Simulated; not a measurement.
# A breaking trace: Cl, between Co atomic chains

Aim: conductance and force as the electrodes are drawn apart.

Calculated with an electronic-structure code; DFT PBE, plane waves, PAW; relaxation of a junction, electrodes held but for their tips, in the first sound run; inputs show where later runs differ.

### 1. The structure

The cell holds 13 atoms: 12 Co and 1 Cl. Cell: a = 7.000 Å, b = 7.000 Å, c = 28.210 Å, α = 90.0°, β = 90.0°, γ = 90.0°. Electrodes: Co atomic chain; the apex atoms were set 4.560 Å apart. Regions: lower lead, 6 atoms (6 Co); bridge, 1 atom (1 Cl); upper lead, 6 atoms (6 Co). Vacuum lies along a and b. The structure is stacked along c, and the current runs across the ab planes.

### 2. Relaxing the junction, displacement 0 Å

The bridge and the electrodes' tips relax, while 8 atoms stay at the lead's spacing, so that the ends still repeat as a lead. The cutoff is set under the files' recommended one to save time.

Contents of input.yaml:

```yaml
crystal:
  lattice:
    - [7.0, 0.0, 0.0]
    - [0.0, 7.0, 0.0]
    - [0.0, 0.0, 28.21]
  atoms:
    - { symbol: Co, position: [0.5, 0.5, 0.0], spin: 2.0 }
    - { symbol: Co, position: [0.5, 0.5, 0.076214108], spin: 2.0 }
    - { symbol: Co, position: [0.5, 0.5, 0.152428217], spin: 2.0 }
    - { symbol: Co, position: [0.5, 0.5, 0.228642325], spin: 2.0 }
    - { symbol: Co, position: [0.5, 0.5, 0.304856434], spin: 2.0 }
    - { symbol: Co, position: [0.5, 0.5, 0.381070542], spin: 2.0 }
    - { symbol: Cl, position: [0.5, 0.5, 0.461892946], spin: 0.4 }
    - { symbol: Co, position: [0.5, 0.5, 0.542715349], spin: 2.0 }
    - { symbol: Co, position: [0.5, 0.5, 0.618929458], spin: 2.0 }
    - { symbol: Co, position: [0.5, 0.5, 0.695143566], spin: 2.0 }
    - { symbol: Co, position: [0.5, 0.5, 0.771357675], spin: 2.0 }
    - { symbol: Co, position: [0.5, 0.5, 0.847571783], spin: 2.0 }
    - { symbol: Co, position: [0.5, 0.5, 0.923785892], spin: 2.0 }
magnetization:
  spin_polarized: true
kpoints:
  mp_grid: { grid: [1, 1, 1] }
scf:
  occupations: { method: fermi_dirac, width: 0.1 }
hamiltonian:
  xc: pbe
relax:
  constraints: [{ sites: [0, 1, 2, 3, 9, 10, 11, 12] }]
  f_tol: 0.07
  max_steps: 30
basis:
  ecutwfc: "340 eV"
```

The run is started by

```sh
> dft run input.yaml --threads 8 --pin off --max-ram 16384MiB --backend cpu --events-out ev --progress --plain --runs-dir out
```

Numbers of over 12 decimals in the logs are rounded to 6 here.

What it wrote:

```text
Warning: basis.ecutwfc = 340 eV is below the records' recommended 420 eV, and the density's cutoff is lower with it unless basis.ecutrho_ratio is high enough to keep the records' density cutoff: compare with a run at a higher cutoff
Engine: dft, aarch64-unknown-linux-gnu
Pseudopotentials: kind: paw
Pseudopotential: Co, paw, valence charge 17, recommended cutoff 420 eV (normal), Co.paw
Pseudopotential: Cl, paw, valence charge 7, recommended cutoff 420 eV (normal), Cl.paw
Functional definition: PBE
  parameter kappa = 0.804
  parameter beta = 0.066725
  exchange = pbe_x(kappa = kappa, mu = beta*pi^2/3)
  correlation = pbe_c(beta = beta)
Crystal: 13 atoms, lattice volume = 1382.290 Å³
Basis set: ecut = 340 eV, 19729 PW (Γ), exchange–correlation on 90×90×360 points (8 copies of the dense FFT grid, shifted against one another)
Bands: 142, of which v1, the nominal top of the filled ones, is band 106 counted from 1 (105 counted from 0)
Symmetry: 16 space group operations
Space group: P4/mmm (ITA 123), of the structure as read, at distance tolerance 1.1e-4 Å
Magnetic group: BNS 123.339 (UNI 999), of the structure as read, at distance tolerance 1.1e-4 Å
k-points: 1
Non-local potential: Co, projectors of the file, l = 0: 3, l = 1: 2, l = 2: 3, l = 3: 1
Non-local potential: Cl, projectors of the file, l = 0: 2, l = 1: 2, l = 2: 2
PAW form: soft (Blöchl's): semilocal exchange-correlation on the pseudo side does not see the compensation charge
PAW one-centre angular grid: Co, 590 points (default); XC on 64 Gauss nodes
PAW one-centre angular grid: Cl, 110 points (default); XC on 64 Gauss nodes
Initial density: superposition of atomic densities (neutral atoms: chi_scale 0, normalization atom)
Starting moments: Σ|m| = 24.4 μB on 13 of 13 sites
Initial wavefunctions: pseudopotential atomic-orbital guess
Functional: x = pbe(κ = 0.804, μ = 0.219515), c = pbe(β = 0.066725)
SCF iter   1: F=—  HF=-62542.928686 eV  |F-HF|=—  |Δ(HF+E_count)|=         —  Δρ=3.46e-2 (↑3.46e-2 ↓1.06e-2)  dr2=1.90e1  dr2_m=4.37e0  M=27.382 μB ∫|m|=27.584 μB  β_m=0.30  ethr=3.10e-3  ⟨swp⟩=8.0  Hψ=1226  notcnv=0  defer=3
Mixer restart at iter 1: flushing history
preconditioner: auto → LDOS  [metal: Δε(μ)=0.079 eV  Ē_g=4.448 eV  σ=0.100 eV  W_gap=0.19  n_scr=156 (ndim 8)  ℏωp=10.7 eV  f_vac=0.668  D(μ)=38.29/eV (n_scr^D=288)]
spin=Collinear: LDOS preconditioning applied to the charge; magnetization (m = ρ↑ − ρ↓) channel mixes plain (no charge-response kernel on spin).
SCF iter   2: F=—  HF=-62548.884806 eV  |F-HF|=—  |Δ(HF+E_count)|=    5.96e0  Δρ=1.99e-2 (↑1.99e-2 ↓9.46e-3)  dr2=6.04e0  dr2_m=2.22e0  M=27.355 μB ∫|m|=27.626 μB  β_m=0.53  ethr=3.10e-3  ⟨swp⟩=3.0  Hψ=503  notcnv=0  defer=22
SCF iter   3: F=—  HF=-62556.257855 eV  |F-HF|=—  |Δ(HF+E_count)|=    7.37e0  Δρ=3.85e-3 (↑3.85e-3 ↓1.62e-3)  dr2=2.02e-1  dr2_m=6.67e-2  M=26.992 μB ∫|m|=27.491 μB  β_m=0.58  ethr=2.86e-3  ⟨swp⟩=3.0  Hψ=466  notcnv=0  defer=22
SCF iter   4: F=—  HF=-62556.973119 eV  |F-HF|=—  |Δ(HF+E_count)|=         —  Δρ=1.40e-3 (↑1.22e-3 ↓1.40e-3)  dr2=2.91e-2  dr2_m=9.55e-3  M=26.962 μB ∫|m|=27.493 μB  β_m=0.58  ethr=9.55e-5  ⟨swp⟩=3.0  Hψ=498  notcnv=0  defer=20
SCF iter   5: F=—  HF=-62557.021210 eV  |F-HF|=—  |Δ(HF+E_count)|=   4.81e-2  Δρ=1.09e-3 (↑6.91e-4 ↓1.09e-3)  dr2=5.63e-3  dr2_m=5.77e-3  M=26.944 μB ∫|m|=27.453 μB  β_m=0.79  ethr=1.38e-5  ⟨swp⟩=2.0  Hψ=387  notcnv=0  defer=20
SCF iter   6: F=—  HF=-62557.057608 eV  |F-HF|=—  |Δ(HF+E_count)|=   3.64e-2  Δρ=2.11e-3 (↑4.44e-4 ↓2.11e-3)  dr2=9.66e-3  dr2_m=1.56e-2  M=26.931 μB ∫|m|=27.430 μB  β_m=0.90  ethr=2.67e-6  ⟨swp⟩=2.5  Hψ=447  notcnv=0  defer=20  recentre
SCF iter   7: F=—  HF=-62557.046880 eV  |F-HF|=—  |Δ(HF+E_count)|=   1.07e-2  Δρ=1.59e-3 (↑5.45e-4 ↓1.59e-3)  dr2=6.52e-3  dr2_m=9.78e-3  M=26.930 μB ∫|m|=27.430 μB  β_m=0.22  ethr=2.67e-6  ⟨swp⟩=1.0  Hψ=284  notcnv=0  defer=20
SCF iter   8: F=-62557.115932 eV  HF=-62557.079838 eV  |F-HF|=3.61e-2  |Δ(HF+E_count)|=   3.30e-2  Δρ=2.74e-3 (↑4.14e-4 ↓2.74e-3)  dr2=1.59e-2  dr2_m=2.52e-2  M=26.929 μB ∫|m|=27.429 μB  β_m=0.12  ethr=2.67e-6  ⟨swp⟩=2.5  Hψ=425  notcnv=0  defer=20
SCF iter   9: F=-62557.182043 eV  HF=-62557.123884 eV  |F-HF|=5.82e-2  |Δ(HF+E_count)|=   4.40e-2  Δρ=3.47e-3 (↑3.43e-4 ↓3.47e-3)  dr2=2.49e-2  dr2_m=3.95e-2  M=26.930 μB ∫|m|=27.431 μB  β_m=0.97  ethr=2.67e-6  ⟨swp⟩=2.0  Hψ=446  notcnv=0  defer=20
SCF iter  10: F=-62557.075822 eV  HF=-62557.059263 eV  |F-HF|=1.66e-2  |Δ(HF+E_count)|=   6.46e-2  Δρ=2.18e-3 (↑3.49e-4 ↓2.18e-3)  dr2=1.44e-2  dr2_m=1.48e-2  M=26.922 μB ∫|m|=27.413 μB  β_m=0.57  ethr=2.67e-6  ⟨swp⟩=2.0  Hψ=516  notcnv=0  defer=20  recentre
SCF iter  11: F=-62557.094543 eV  HF=-62557.067000 eV  |F-HF|=2.75e-2  |Δ(HF+E_count)|=   7.74e-3  Δρ=2.41e-3 (↑3.37e-4 ↓2.41e-3)  dr2=1.23e-2  dr2_m=1.91e-2  M=26.927 μB ∫|m|=27.423 μB  β_m=0.23  ethr=2.67e-6  ⟨swp⟩=2.0  Hψ=520  notcnv=0  defer=20  recentre
SCF iter  12: F=-62557.317255 eV  HF=-62557.231204 eV  |F-HF|=8.61e-2  |Δ(HF+E_count)|=   1.64e-1  Δρ=4.24e-3 (↑2.54e-4 ↓4.24e-3)  dr2=3.77e-2  dr2_m=5.89e-2  M=26.932 μB ∫|m|=27.439 μB  β_m=0.41  ethr=2.67e-6  ⟨swp⟩=2.0  Hψ=516  notcnv=0  defer=20
SCF iter  13: F=-62557.551018 eV  HF=-62557.459168 eV  |F-HF|=9.18e-2  |Δ(HF+E_count)|=   2.28e-1  Δρ=4.38e-3 (↑1.53e-4 ↓4.38e-3)  dr2=4.07e-2  dr2_m=6.31e-2  M=26.938 μB ∫|m|=27.452 μB  β_m=0.48  ethr=2.67e-6  ⟨swp⟩=2.0  Hψ=538  notcnv=0  defer=20
SCF iter  14: F=-62557.619725 eV  HF=-62557.420178 eV  |F-HF|=2.00e-1  |Δ(HF+E_count)|=   3.90e-2  Δρ=6.82e-3 (↑3.78e-4 ↓6.82e-3)  dr2=1.00e-1  dr2_m=1.44e-1  M=26.942 μB ∫|m|=27.454 μB  β_m=0.65  ethr=2.67e-6  ⟨swp⟩=3.0  Hψ=692  notcnv=0  defer=20
SCF iter  15: F=-62557.772003 eV  HF=-62557.711318 eV  |F-HF|=6.07e-2  |Δ(HF+E_count)|=   2.91e-1  Δρ=3.50e-3 (↑1.92e-4 ↓3.50e-3)  dr2=2.44e-2  dr2_m=4.05e-2  M=26.948 μB ∫|m|=27.467 μB  β_m=0.83  ethr=2.67e-6  ⟨swp⟩=3.0  Hψ=577  notcnv=0  defer=20
SCF iter  16: F=-62557.332532 eV  HF=-62557.224617 eV  |F-HF|=1.08e-1  |Δ(HF+E_count)|=   4.87e-1  Δρ=4.81e-3 (↑1.48e-4 ↓4.81e-3)  dr2=4.74e-2  dr2_m=7.34e-2  M=26.930 μB ∫|m|=27.432 μB  β_m=0.39  ethr=2.67e-6  ⟨swp⟩=3.0  Hψ=708  notcnv=0  defer=20  recentre
SCF iter  17: F=-62557.413409 eV  HF=-62557.327516 eV  |F-HF|=8.59e-2  |Δ(HF+E_count)|=   1.03e-1  Δρ=4.52e-3 (↑4.03e-4 ↓4.52e-3)  dr2=4.82e-2  dr2_m=6.22e-2  M=26.939 μB ∫|m|=27.444 μB  β_m=0.83  ethr=2.67e-6  ⟨swp⟩=2.5  Hψ=556  notcnv=0  defer=20  recentre
[...]
SCF iter   4: F=—  HF=-62558.064605 eV  |F-HF|=—  |Δ(HF+E_count)|=   6.26e-3  Δρ=1.68e-3 (↑1.53e-3 ↓1.68e-3)  dr2=9.78e-3  dr2_m=2.88e-2  M=26.967 μB ∫|m|=27.563 μB  β_m=0.25  ethr=7.19e-5  ⟨swp⟩=2.0  Hψ=442  notcnv=0  defer=22
SCF iter   5: F=—  HF=-62558.079980 eV  |F-HF|=—  |Δ(HF+E_count)|=   1.54e-2  Δρ=2.42e-4 (↑1.55e-4 ↓2.42e-4)  dr2=2.43e-3  dr2_m=2.89e-4  M=26.966 μB ∫|m|=27.565 μB  β_m=0.34  ethr=4.63e-6  ⟨swp⟩=2.0  Hψ=494  notcnv=0  defer=22
SCF iter   6: F=—  HF=-62558.084602 eV  |F-HF|=—  |Δ(HF+E_count)|=   4.62e-3  Δρ=1.55e-4 (↑6.22e-5 ↓1.55e-4)  dr2=1.92e-3  dr2_m=9.28e-5  M=26.966 μB ∫|m|=27.569 μB  β_m=0.49  ethr=1.15e-6  ⟨swp⟩=2.0  Hψ=394  notcnv=0  defer=22
SCF iter   7: F=—  HF=-62558.086323 eV  |F-HF|=—  |Δ(HF+E_count)|=   1.72e-3  Δρ=1.14e-4 (↑5.80e-5 ↓1.14e-4)  dr2=3.29e-4  dr2_m=3.09e-5  M=26.966 μB ∫|m|=27.571 μB  β_m=0.46  ethr=9.12e-7  ⟨swp⟩=2.0  Hψ=358  notcnv=0  defer=22
SCF iter   8: F=—  HF=-62558.086376 eV  |F-HF|=—  |Δ(HF+E_count)|=   5.32e-5  Δρ=6.45e-5 (↑2.95e-5 ↓6.45e-5)  dr2=1.57e-4  dr2_m=1.81e-5  M=26.966 μB ∫|m|=27.572 μB  β_m=0.51  ethr=1.56e-7  ⟨swp⟩=2.0  Hψ=387  notcnv=0  defer=22
SCF iter   9: F=—  HF=-62558.086741 eV  |F-HF|=—  |Δ(HF+E_count)|=   3.65e-4  Δρ=6.12e-5 (↑2.50e-5 ↓6.12e-5)  dr2=1.15e-4  dr2_m=6.99e-6  M=26.966 μB ∫|m|=27.573 μB  β_m=0.47  ethr=7.45e-8  ⟨swp⟩=2.0  Hψ=386  notcnv=0  defer=22
SCF iter  10: F=—  HF=-62558.086840 eV  |F-HF|=—  |Δ(HF+E_count)|=   9.90e-5  Δρ=2.91e-5 (↑1.13e-5 ↓2.91e-5)  dr2=1.50e-5  dr2_m=1.89e-6  M=26.966 μB ∫|m|=27.574 μB  β_m=0.43  ethr=5.45e-8  ⟨swp⟩=2.0  Hψ=382  notcnv=0  defer=22
SCF iter  11: F=—  HF=-62558.086861 eV  |F-HF|=—  |Δ(HF+E_count)|=   2.13e-5  Δρ=3.87e-5 (↑9.12e-6 ↓3.87e-5)  dr2=3.98e-5  dr2_m=3.48e-6  M=26.966 μB ∫|m|=27.575 μB  β_m=0.39  ethr=7.11e-9  ⟨swp⟩=2.0  Hψ=399  notcnv=0  defer=22
SCF iter  12: F=-62558.086877 eV  HF=-62558.086862 eV  |F-HF|=1.43e-5  |Δ(HF+E_count)|=   9.48e-7  Δρ=2.41e-5 (↑3.28e-6 ↓2.41e-5)  dr2=8.82e-6  dr2_m=1.97e-6  M=26.966 μB ∫|m|=27.575 μB  ethr=7.11e-9  ⟨swp⟩=2.0  Hψ=653  notcnv=0
SCF 3 converged in 12 iterations: F = -62558.086877 eV  dr2 = 8.82e-6
relax step   3: F+E_penalty+E_count = -62558.08687653 eV  Δ(F+E_penalty+E_count) = -5.403e-2 eV  max|allowed force component| = 4.856e-2 eV/Å  Δτ_max = 0.0814 Å  (12 SCF iters, dr2 threshold 2.65e-5 eV, accepted)
iter 1 solved again at ethr=1.89e-10 eV; its pass at ethr=3.10e-3 eV (dr2=3.99e-7 eV) is discarded
SCF iter   1: F=—  HF=-62558.086862 eV  |F-HF|=—  |Δ(HF+E_count)|=         —  Δρ=5.02e-6 (↑3.46e-6 ↓5.02e-6)  dr2=3.99e-7  dr2_m=1.22e-7  M=26.966 μB ∫|m|=27.575 μB  β_m=0.65  ethr=1.89e-10  ⟨swp⟩=1.0  Hψ=672  notcnv=0  defer=22
preconditioner: auto → Resta (q_TF=auto, 1.995 Å⁻¹)  ε∞=6.2  [insulator: Δε(μ)=0.309 eV  Ē_g=4.701 eV  σ=0.100 eV  W_gap=0.56  n_scr=156 (ndim 8)  ℏωp=10.7 eV  f_vac=0.695  D(μ)=10.18/eV (n_scr^D=38)  ε∞_Penn≈6.2  vacuum switching on, ρ_ref=1.6e-3 e/Å³]
spin=Collinear: Resta preconditioning applied to the charge; magnetization (m = ρ↑ − ρ↓) channel mixes plain (no charge-response kernel on spin).
SCF iter   2: F=—  HF=-62558.086874 eV  |F-HF|=—  |Δ(HF+E_count)|=   1.21e-5  Δρ=3.37e-6 (↑2.88e-6 ↓3.37e-6)  dr2=4.29e-7  dr2_m=5.27e-8  M=26.966 μB ∫|m|=27.575 μB  β_m=0.63  ethr=1.89e-10  ⟨swp⟩=3.0  Hψ=489  notcnv=0  defer=22
SCF iter   3: F=—  HF=-62558.086877 eV  |F-HF|=—  |Δ(HF+E_count)|=   3.46e-6  Δρ=3.21e-6 (↑1.73e-6 ↓3.21e-6)  dr2=1.19e-6  dr2_m=2.94e-8  M=26.966 μB ∫|m|=27.575 μB  β_m=0.54  ethr=1.89e-10  ⟨swp⟩=2.0  Hψ=401  notcnv=0  defer=22
SCF iter   4: F=—  HF=-62558.086884 eV  |F-HF|=—  |Δ(HF+E_count)|=   6.59e-6  Δρ=2.09e-6 (↑1.21e-6 ↓2.09e-6)  dr2=4.67e-7  dr2_m=1.23e-8  M=26.966 μB ∫|m|=27.575 μB  β_m=0.43  ethr=1.89e-10  ⟨swp⟩=2.0  Hψ=396  notcnv=0  defer=22
SCF iter   5: F=—  HF=-62558.086885 eV  |F-HF|=—  |Δ(HF+E_count)|=   8.34e-7  Δρ=9.38e-7 (↑4.24e-7 ↓9.38e-7)  dr2=2.98e-8  dr2_m=3.74e-9  M=26.966 μB ∫|m|=27.575 μB  β_m=0.71  ethr=1.89e-10  ⟨swp⟩=2.0  Hψ=371  notcnv=0  defer=22
SCF iter   6: F=—  HF=-62558.086885 eV  |F-HF|=—  |Δ(HF+E_count)|=   2.18e-7  Δρ=3.51e-7 (↑1.88e-7 ↓3.51e-7)  dr2=1.25e-9  dr2_m=7.38e-10  M=26.966 μB ∫|m|=27.575 μB  β_m=0.84  ethr=1.41e-11  ⟨swp⟩=2.0  Hψ=410  notcnv=0  defer=22
SCF iter   7: F=-62558.086885 eV  HF=-62558.086885 eV  |F-HF|=3.86e-8  |Δ(HF+E_count)|=   3.93e-8  Δρ=1.37e-6 (↑3.12e-7 ↓1.37e-6)  dr2=4.80e-8  dr2_m=5.15e-9  M=26.966 μB ∫|m|=27.575 μB  ethr=1.00e-12  ⟨swp⟩=1.0  Hψ=808  notcnv=0
SCF 4 converged in 7 iterations: F = -62558.086885 eV  dr2 = 4.80e-8
relax step   4: F+E_penalty+E_count = -62558.08688502 eV  Δ(F+E_penalty+E_count) = -8.486e-6 eV  max|allowed force component| = 4.896e-2 eV/Å  Δτ_max = 0.0000 Å  (7 SCF iters, accepted)
SCF converged after 7 iterations
Magnetization: 26.9662 μB (118.9831 up, 92.0169 down)
Absolute magnetization: 27.5754 μB (∫|ρ↑−ρ↓|, with the PAW one-centre terms)
Spin contamination: 0.1655 ħ² per cell (⟨S²⟩ above its minimum at these occupations)
Per-site moments (μB) at R_I (Å): [(2.028000, 0.886875), (2.031986, 0.886875), (2.047322, 0.886875), (2.016036, 0.886875), (2.097962, 0.862473), (2.051406, 0.862473), (0.043345, 0.917468), (2.051406, 0.862473), (2.097962, 0.862473), (2.016036, 0.886875), (2.047322, 0.886875), (2.031986, 0.886875), (2.028000, 0.886875)]
Free energy (F): -62558.086885 eV
Harris-Foulkes:  -62558.086885 eV  (|F-HF|=3.86e-8)
Internal energy: -62557.712667 eV  (E = F + TS)
E sigma→0 (E₀):  -62557.899776 eV
Entropy (-TS):   -0.374218 eV (-28.786 meV/atom)
Fermi energy:    -2.157954 eV
--- Per-component energies (eV) ---
  E_band       = -7170.071868
  E_kinetic    = 5569.142812
  E_local      = -84637.952956  (includes V_loc(G=0)·N_el)
  E_nonlocal   = 5662.653367
  E_hartree    = 37436.088655
  E_xc         = -1959.244781
  E_vxc        = -2506.379734  (∫ρ·V_xc dr)
  E_paw        = -18986.321442  (= ΣΔE_a)
  E_vpaw       = -6129.711953  (= ΣTr[D̂ρ^β])
  E_aug_tail   = 0.006934  (compensation charges beyond the density's cutoff)
  E_ewald      = -5642.085257
  E_smearing   = -0.374218  (= −TS)
  E_closure    = -0.000000  (closes the sum)
  Σ components = -62558.086885   (vs F -62558.086885, Δ=0.00e0)
--- Forces (eV/Å), atoms counted from 1 ---
  atom   1  Co    -0.00000000     0.00000000     0.20379402
  atom   2  Co     0.00000000    -0.00000000     0.04660511
  atom   3  Co    -0.00000000     0.00000000     0.13288712
  atom   4  Co     0.00000000     0.00000000     0.15818134
  atom   5  Co     0.00000000     0.00000000    -0.00071371
  atom   6  Co     0.00000000    -0.00000000     0.04896097
  atom   7  Cl     0.00000000    -0.00000000     0.00000000
  atom   8  Co     0.00000000    -0.00000000    -0.04896097
  atom   9  Co     0.00000000     0.00000000     0.00071371
  atom  10  Co     0.00000000     0.00000000    -0.15818134
  atom  11  Co    -0.00000000     0.00000000    -0.13288712
  atom  12  Co     0.00000000    -0.00000000    -0.04660511
  atom  13  Co    -0.00000000     0.00000000    -0.20379402
  max |Σ_I F_I| component: 2.78e-17 eV/Å
--- Relaxed structure (4 steps of the walk, 4 accepted, 0 SCFs on fresh bases) ---
  F+E_penalty+E_count = -62558.08688502 eV   max|allowed force component| = 4.896e-2 eV/Å
  atoms:
    - { symbol: Co, position: [0.5, 0.5, -2.307692498631626e-10] }
    - { symbol: Co, position: [0.5, 0.5, 0.076214] }
    - { symbol: Co, position: [0.5, 0.5, 0.152428] }
    - { symbol: Co, position: [0.5, 0.5, 0.228642] }
    - { symbol: Co, position: [0.5, 0.5, 0.308933] }
    - { symbol: Co, position: [0.5, 0.5, 0.383050] }
    - { symbol: Cl, position: [0.5, 0.5, 0.461893] }
    - { symbol: Co, position: [0.5, 0.5, 0.540736] }
    - { symbol: Co, position: [0.5, 0.5, 0.614853] }
    - { symbol: Co, position: [0.5, 0.5, 0.695144] }
    - { symbol: Co, position: [0.5, 0.5, 0.771358] }
    - { symbol: Co, position: [0.5, 0.5, 0.847572] }
    - { symbol: Co, position: [0.5, 0.5, 0.923786] }
```

Run time: 18 s. Hardware: 8 threads of Arm Neoverse V2, shared host; peak memory 1.3 GiB; 2.1 min of CPU time.

Relaxation path:

| step | energy less that of the first step (eV) | largest force component (eV/Å) |
| --- | --- | --- |
| 1 | 0.0000 | 0.8897 |
| 2 | -0.0525 | 0.6510 |
| 3 | -0.1065 | 0.0486 |
| 4 | -0.1066 | 0.0490 |

Forces are held to the 16 operations that the run works with; a distortion that breaks them can't arise in this run.

The atoms that moved most (Å):

| atom | dx | dy | dz | length |
| --- | --- | --- | --- | --- |
| Co9 | 0.000 | 0.000 | -0.115 | 0.115 |
| Co5 | 0.000 | 0.000 | 0.115 | 0.115 |
| Co6 | 0.000 | 0.000 | 0.056 | 0.056 |
| Co8 | 0.000 | 0.000 | -0.056 | 0.056 |

Final coordinates:

```cif
data_structure
_symmetry_space_group_name_H-M 'P 1'
_symmetry_Int_Tables_number 1
_cell_length_a 7.0000
_cell_length_b 7.0000
_cell_length_c 28.2100
_cell_angle_alpha 90.000
_cell_angle_beta 90.000
_cell_angle_gamma 90.000
_cell_volume 1382.29
loop_
_atom_site_label
_atom_site_type_symbol
_atom_site_fract_x
_atom_site_fract_y
_atom_site_fract_z
_atom_site_occupancy
Co1 Co 0.50000 0.50000 0.00000 1
Co2 Co 0.50000 0.50000 0.07621 1
Co3 Co 0.50000 0.50000 0.15243 1
Co4 Co 0.50000 0.50000 0.22864 1
Co5 Co 0.50000 0.50000 0.30893 1
Co6 Co 0.50000 0.50000 0.38305 1
Cl7 Cl 0.50000 0.50000 0.46189 1
Co8 Co 0.50000 0.50000 0.54074 1
Co9 Co 0.50000 0.50000 0.61485 1
Co10 Co 0.50000 0.50000 0.69514 1
Co11 Co 0.50000 0.50000 0.77136 1
Co12 Co 0.50000 0.50000 0.84757 1
Co13 Co 0.50000 0.50000 0.92379 1
```

This step gave:

- energy at zero smearing: -62557.8998 eV
- total moment: 26.97 μB
- absolute moment: 27.58 μB

Site moment by atom:

| atom | site moment (μB) |
| --- | --- |
| Co1 | 2.03 |
| Co2 | 2.03 |
| Co3 | 2.05 |
| Co4 | 2.02 |
| Co5 | 2.10 |
| Co6 | 2.05 |
| Cl7 | 0.04 |
| Co8 | 2.05 |
| Co9 | 2.10 |
| Co10 | 2.02 |
| Co11 | 2.05 |
| Co12 | 2.03 |
| Co13 | 2.03 |

The largest force component on a free atom ends at 0.049 eV/Å, under the limit of 0.07. The apex atoms end 4.45 Å apart, and their nearest bridge atoms lie at 2.22 Å (Co–Cl) and 2.22 Å (Co–Cl).

[end of part 1 of 4]

[Logs are printed without paths, hosts, clocks, repeated set-up lines and the standing remarks that a program may print on its own settings, such as how far it seeks lower states.]

[Hosts, paths, dates, database ids (printed as entryN), source tags and the programs' standing remarks are cut or masked in the printed files.]
